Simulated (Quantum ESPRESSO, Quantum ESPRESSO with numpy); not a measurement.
# Ag3SF (invented, antiperovskite type): band edges, effective masses and transport, part 6 of 7

Aim: where do the bands of Ag3SF (invented, antiperovskite type) have their extrema, how heavy are electrons and holes, and what Seebeck coefficient follows?

Quantum ESPRESSO 7.5; DFT PBEsol, scalar-relativistic, plane waves, GBRV ultrasoft pseudopotentials.

So far, gap on the ground-state mesh (eV): step 3 (relaxing the structure) 1.63. The relaxed cell has a = 4.643 Å (conventional setting).

## 7. Effective masses

The curvature is taken from levels at small steps around each extremum, in 13 directions and at two step lengths.

File bands.in:

```
&control
  verbosity = 'high'
   calculation = 'bands'
   prefix = 'x'
   outdir = './tmp'
   pseudo_dir = './pseudo'
/
&system
  nbnd = 46
   ibrav = 0
   nat = 5
   ntyp = 3
   ecutwfc = 45.0
   ecutrho = 270.0
   occupations = 'smearing'
   smearing = 'mv'
   degauss = 0.02
/
&electrons
  diago_full_acc = .true.
  diago_thr_init = 1.0d-9
   conv_thr = 1.0d-12
   mixing_beta = 0.7
   electron_maxstep = 100
/
ATOMIC_SPECIES
 F      18.9984  F.upf
 S      32.0600  S.upf
 Ag    107.8682  Ag.upf
CELL_PARAMETERS angstrom
     4.643419268    0.000000000    0.000000000
     0.000000000    4.643419268    0.000000000
     0.000000000    0.000000000    4.643419268
ATOMIC_POSITIONS crystal
 F      0.000000000   0.000000000   0.000000000
 S      0.500000000   0.500000000   0.500000000
 Ag     0.500000000   0.500000000   0.000000000
 Ag     0.500000000   0.000000000   0.500000000
 Ag     0.000000000   0.500000000   0.500000000
K_POINTS crystal
 212
   0.000000000  0.000000000  0.000000000 1
   0.005912185  0.000000000  0.000000000 1
   0.000000000  0.005912185  0.000000000 1
   0.000000000  0.000000000  0.005912185 1
   0.004180546  0.004180546  0.000000000 1
   0.004180546 -0.004180546  0.000000000 1
   0.004180546  0.000000000  0.004180546 1
   0.004180546  0.000000000 -0.004180546 1
      [... 204 more points cut here ...]
```

On the command line:

```console
> OMP_NUM_THREADS=1 mpirun -n 4 pw.x -nk 4 -in bands.in > bands.out
```

Output:

```text
[banner, memory and clock lines left out]
Program PWSCF v.7.5

     Atomic positions and unit cell read from directory:
     ./tmp/x.save/

     Message from routine setup:
     using ibrav=0 with symmetry is DISCOURAGED, use correct ibrav instead

     G-vector sticks info

     bravais-lattice index     =            0
     lattice parameter (alat)  =       8.7748  a.u.
     unit-cell volume          =     675.6321 (a.u.)^3
     number of atoms/cell      =            5
     number of atomic types    =            3
     number of electrons       =        70.00
     number of Kohn-Sham states=           46
     kinetic-energy cutoff     =      45.0000  Ry
     charge density cutoff     =     270.0000  Ry
     Exchange-correlation= SLA  PW   PSX  PSC
                           (   1   4  10   8   0   0   0)

     celldm(1)=   8.774791  celldm(2)=   0.000000  celldm(3)=   0.000000
     celldm(4)=   0.000000  celldm(5)=   0.000000  celldm(6)=   0.000000

     crystal axes: (cart. coord. in units of alat)
               a(1) = (   1.000000   0.000000   0.000000 )
               a(2) = (   0.000000   1.000000   0.000000 )
               a(3) = (   0.000000   0.000000   1.000000 )

     reciprocal axes: (cart. coord. in units 2 pi/alat)
               b(1) = (  1.000000  0.000000  0.000000 )
               b(2) = (  0.000000  1.000000  0.000000 )
               b(3) = (  0.000000  0.000000  1.000000 )

     PseudoPot. # 1 for F  read from file:
     ./pseudo/F.upf
     Pseudo is Ultrasoft, Zval =  7.0
     Using radial grid of  799 points,  4 beta functions with:
                l(1) =   0
                l(2) =   0
                l(3) =   1
                l(4) =   1
     Q(r) pseudized with  8 coefficients,  rinner =    0.950   0.950   0.950

     PseudoPot. # 2 for S  read from file:
     ./pseudo/S.upf
     Pseudo is Ultrasoft + core correction, Zval =  6.0
     Using radial grid of  907 points,  6 beta functions with:
                l(1) =   0
                l(2) =   0
                l(3) =   1
                l(4) =   1
                l(5) =   2
                l(6) =   2
     Q(r) pseudized with  8 coefficients,  rinner =    1.300   1.300   1.300
                                                       1.300   1.300

     PseudoPot. # 3 for Ag read from file:
     ./pseudo/Ag.upf
     Pseudo is Ultrasoft + core correction, Zval = 19.0
     Using radial grid of  887 points,  6 beta functions with:
                l(1) =   0
                l(2) =   0
                l(3) =   1
                l(4) =   1
                l(5) =   2
                l(6) =   2
     Q(r) pseudized with  6 coefficients,  rinner =    1.300   1.300   1.300
                                                       1.300   1.300

     atomic species   valence    mass     pseudopotential
     F                 7.00    18.99840     F ( 1.00)
     S                 6.00    32.06000     S ( 1.00)
     Ag               19.00   107.86820     Ag( 1.00)

     48 Sym. Ops., with inversion, found

   Cartesian axes

     site n.     atom                  positions (alat units)
         1        F      tau(   1) = (   0.0000000   0.0000000   0.0000000  )
         2        S      tau(   2) = (   0.5000000   0.5000000   0.5000000  )
         3        Ag     tau(   3) = (   0.5000000   0.5000000   0.0000000  )
         4        Ag     tau(   4) = (   0.5000000   0.0000000   0.5000000  )
         5        Ag     tau(   5) = (   0.0000000   0.5000000   0.5000000  )

   Crystallographic axes

     site n.     atom                  positions (cryst. coord.)
         1        F      tau(   1) = (  0.0000000  0.0000000  0.0000000  )
         2        S      tau(   2) = (  0.5000000  0.5000000  0.5000000  )
         3        Ag     tau(   3) = (  0.5000000  0.5000000  0.0000000  )
         4        Ag     tau(   4) = (  0.5000000  0.0000000  0.5000000  )
         5        Ag     tau(   5) = (  0.0000000  0.5000000  0.5000000  )

     number of k points=   212  Marzari-Vanderbilt smearing, width (Ry)=  0.0200
                       cart. coord. in units 2pi/alat
        k(    1) = (   0.0000000   0.0000000   0.0000000), wk =   0.0094340
        k(    2) = (   0.0059122   0.0000000   0.0000000), wk =   0.0094340
        k(    3) = (   0.0000000   0.0059122   0.0000000), wk =   0.0094340
        k(    4) = (   0.0000000   0.0000000   0.0059122), wk =   0.0094340
        k(    5) = (   0.0041805   0.0041805   0.0000000), wk =   0.0094340
        k(    6) = (   0.0041805  -0.0041805   0.0000000), wk =   0.0094340
        [...]

                       cryst. coord.
        k(    1) = (   0.0000000   0.0000000   0.0000000), wk =   0.0094340
        k(    2) = (   0.0059122   0.0000000   0.0000000), wk =   0.0094340
        k(    3) = (   0.0000000   0.0059122   0.0000000), wk =   0.0094340
        k(    4) = (   0.0000000   0.0000000   0.0059122), wk =   0.0094340
        k(    5) = (   0.0041805   0.0041805   0.0000000), wk =   0.0094340
        k(    6) = (   0.0041805  -0.0041805   0.0000000), wk =   0.0094340
        [...]

     Dense  grid:    50685 G-vectors     FFT dimensions: (  45,  45,  45)

     Smooth grid:    27609 G-vectors     FFT dimensions: (  40,  40,  40)

     Dynamical RAM for                 wfc:       2.42 MB

     Dynamical RAM for     wfc (w. buffer):       2.42 MB

     Dynamical RAM for           str. fact:       2.32 MB

     Dynamical RAM for           local pot:       0.00 MB

     Dynamical RAM for          nlocal pot:       4.20 MB

     Dynamical RAM for                qrad:       3.96 MB

     Dynamical RAM for          rho,v,vnew:       4.41 MB

     Dynamical RAM for           G-vectors:       3.11 MB

     Dynamical RAM for          h,s,v(r/c):       0.39 MB

     Dynamical RAM for          <psi|beta>:       0.06 MB

     Dynamical RAM for                 psi:       4.83 MB

     Dynamical RAM for                hpsi:       4.83 MB

     Dynamical RAM for                spsi:       4.83 MB

     Dynamical RAM for      wfcinit/wfcrot:       4.88 MB

     Dynamical RAM for           addusdens:      37.12 MB

     The potential is recalculated from file :
     ./tmp/x.save/charge-density

     Starting wfcs are   47 randomized atomic wfcs

     Band Structure Calculation
     Davidson diagonalization with overlap

     Computing kpt #:     1  of    53 on this pool

     Computing kpt #:     2  of    53 on this pool

     Computing kpt #:     3  of    53 on this pool

     Computing kpt #:     4  of    53 on this pool

     Computing kpt #:     5  of    53 on this pool

     Computing kpt #:     6  of    53 on this pool

     Computing kpt #:     7  of    53 on this pool

     Computing kpt #:     8  of    53 on this pool

     Computing kpt #:     9  of    53 on this pool

     Computing kpt #:    10  of    53 on this pool

     Computing kpt #:    11  of    53 on this pool

     Computing kpt #:    12  of    53 on this pool

     Computing kpt #:    13  of    53 on this pool

     Computing kpt #:    14  of    53 on this pool

     Computing kpt #:    15  of    53 on this pool

     Computing kpt #:    16  of    53 on this pool

[...]
Computing kpt #:    46  of    53 on this pool

     Computing kpt #:    47  of    53 on this pool

     Computing kpt #:    48  of    53 on this pool

     Computing kpt #:    49  of    53 on this pool

     Computing kpt #:    50  of    53 on this pool

     Computing kpt #:    51  of    53 on this pool

     Computing kpt #:    52  of    53 on this pool

     Computing kpt #:    53  of    53 on this pool

     ethr =  1.00E-09,  avg # of iterations = 31.0

     End of band structure calculation

          k = 0.0000 0.0000 0.0000 (  3407 PWs)   bands (ev):

   -82.5468 -82.5443 -82.5443 -46.2637 -46.2637 -46.2637 -45.9789 -45.9789
   -45.9789 -45.9766 -45.9766 -45.9766 -10.9273  -6.2963   3.8470   3.8470
     3.8470   4.3383   4.3383   4.3383   4.5146   4.5146   4.7661   4.7661
     5.0517   5.4166   5.4166   5.4166   5.6761   5.6761   5.6761   5.8580
     7.3088   7.3088   7.3088   9.7714  11.8813  11.8813  15.9186  15.9186
    15.9186  18.1026  18.1026  18.1026  19.5420  19.5420

          k = 0.0059 0.0000 0.0000 (  3407 PWs)   bands (ev):

   -82.5468 -82.5443 -82.5443 -46.2637 -46.2637 -46.2637 -45.9789 -45.9789
   -45.9789 -45.9766 -45.9766 -45.9766 -10.9273  -6.2962   3.8466   3.8466
     3.8470   4.3268   4.3385   4.3385   4.5146   4.5255   4.7661   4.7662
     5.0518   5.4166   5.4166   5.4166   5.6761   5.6764   5.6764   5.8579
     7.3088   7.3088   7.3088   9.7720  11.8814  11.8814  15.9185  15.9185
    15.9186  18.1006  18.1006  18.1008  19.5420  19.5444

          k = 0.0000 0.0059 0.0000 (  3407 PWs)   bands (ev):

   -82.5468 -82.5443 -82.5443 -46.2637 -46.2637 -46.2637 -45.9789 -45.9789
   -45.9789 -45.9766 -45.9766 -45.9766 -10.9273  -6.2962   3.8466   3.8466
     3.8470   4.3268   4.3385   4.3385   4.5146   4.5255   4.7661   4.7662
     5.0518   5.4166   5.4166   5.4166   5.6761   5.6764   5.6764   5.8579
     7.3088   7.3088   7.3088   9.7720  11.8814  11.8814  15.9185  15.9185
    15.9186  18.1006  18.1006  18.1008  19.5420  19.5444

          k = 0.0000 0.0000 0.0059 (  3407 PWs)   bands (ev):

   -82.5468 -82.5443 -82.5443 -46.2637 -46.2637 -46.2637 -45.9789 -45.9789
   -45.9789 -45.9766 -45.9766 -45.9766 -10.9273  -6.2962   3.8466   3.8466
     3.8470   4.3268   4.3385   4.3385   4.5146   4.5255   4.7661   4.7662
     5.0518   5.4166   5.4166   5.4166   5.6761   5.6764   5.6764   5.8579
     7.3088   7.3088   7.3088   9.7720  11.8814  11.8814  15.9185  15.9185
    15.9186  18.1006  18.1006  18.1008  19.5420  19.5444

     [... levels at further points cut ...]
          k = 0.0341-0.5341-0.5341 (  3449 PWs)   bands (ev):

   -82.5453 -82.5451 -82.5450 -46.2760 -46.2631 -46.2519 -45.9875 -45.9793
   -45.9792 -45.9772 -45.9772 -45.9690 -10.9196  -5.5707   1.2203   1.2262
     2.7273   4.6032   4.6171   4.7243   4.7405   4.9330   5.1057   5.1230
     5.1524   5.1671   5.2798   5.3456   5.5864   6.5930   6.6120   7.2772
     7.5667   8.1083   8.1354  10.6641  10.7934  14.4223  14.4337  14.9987
    14.9996  17.2788  17.4641  18.7066  18.7692  19.9855

     XML data file, pseudopotentials, collected wavefunctions
```

Elapsed: 92 s, on 4 MPI ranks of Arm Neoverse V1, shared host; peak memory 0.09 GiB; 6.1 min of CPU time.

Numbers from this step:

```
gap                             : 1.626 eV
least direct gap at the extrema : 2.432 eV
```

Principal masses from central differences at 0.008 and 0.03 1/Å; none where several bands meet, where no mass tensor could be fitted or where the gap at the point is too small for a parabola; 0.04 and 0.08 1/Å away from Γ, extrapolated to zero step, since the plane-wave count jumps with k. Band extrema:

| band | point | k1 | k2 | k3 | valleys in the zone | degeneracy | E - E_VBM (eV) | direct gap there (eV) | m1 (m_e) | m2 (m_e) | m3 (m_e) | DOS mass of one valley (m_e) | conductivity mass (m_e) | non-parabolicity (1/eV) |
| --- | --- | --- | --- | --- | --- | --- | --- | --- | --- | --- | --- | --- | --- | --- |
| conduction | Γ | 0 | 0 | 0 | 1 | 1 | 1.626 | 2.463 | 0.394 | 0.394 | 0.394 | 0.394 | 0.394 | - |
| conduction | X | 0 | 0 | -0.5 | 3 | 1 | 2.396 | 3.089 | 0.499 | 0.499 | 23.1 | 1.79 | 0.74 | - |
| conduction | M | 0 | -0.5 | -0.5 | 3 | 1 | 2.432 | 2.432 | 0.207 | 0.207 | 0.72 | 0.314 | 0.272 | - |
| valence | M | 0 | -0.5 | -0.5 | 3 | 2 | 0 | 2.432 | - | - | - | - | - | - |

Cartesian directions of the cell. Directional masses, by row:

| band | point | branch from the edge | offset from the edge (eV) | m along 100 (m_e) | m along 010 (m_e) | m along 001 (m_e) | m along 110 (m_e) | m along 101 (m_e) | m along 011 (m_e) | m along 111 (m_e) |
| --- | --- | --- | --- | --- | --- | --- | --- | --- | --- | --- |
| conduction | Γ | 1 | 0 | 0.394 | 0.394 | 0.394 | 0.394 | 0.394 | 0.394 | 0.394 |
| conduction | X | 1 | 0 | 0.498 | 0.498 | 22.7 | 0.499 | 0.977 | 0.977 | 0.74 |
| conduction | M | 1 | 0 | 0.72 | 0.207 | 0.207 | 0.322 | 0.322 | 0.207 | 0.272 |
| valence | M | 1 | 0 | 16.2 | 1.82 | 1.82 | 3.27 | 3.27 | 1.8 | 2.56 |
| valence | M | 2 | 0 | 16.2 | 0.418 | 0.418 | 0.815 | 0.815 | 0.419 | 0.621 |

The band alignment (eV, zero at the valence-band maximum):

|  | energy (eV) |
| --- | --- |
| conduction Γ | 1.63 |
| conduction X | 2.40 |
| conduction M | 2.43 |
| valence M | 0.00 |
| valence M | 0.00 |

The refined gap is 1.626 eV, within a few meV of the value on the ground-state mesh.

## 8. Boltzmann transport at constant relaxation time

Boltzmann transport with one relaxation time: doping only moves the chemical potential, and τ drops out of the Seebeck and Hall coefficients.

This step: DFT PBEsol, scalar-relativistic, plane waves, GBRV ultrasoft pseudopotentials (Quantum ESPRESSO with numpy post-processing).

Numbers from this step:

| Quantity | Value |
| --- | --- |
| hole density-of-states mass at 300 K | 12.1 m_e, all valleys |
| electron density-of-states mass at 300 K | 0.407 m_e, all valleys; rough where light |
| gap used | 1.626 eV |

[end of part 6 of 7]

[Launcher and loader lines and one remark on files are left out of these logs.]

[Logs are printed without paths, hosts, clocks, repeated set-up lines and the standing remarks that a program may print on its own settings, such as how far it seeks lower states.]

[Hosts, paths, dates, database ids (printed as entryN), source tags and the programs' standing remarks are cut or masked in the printed files.]
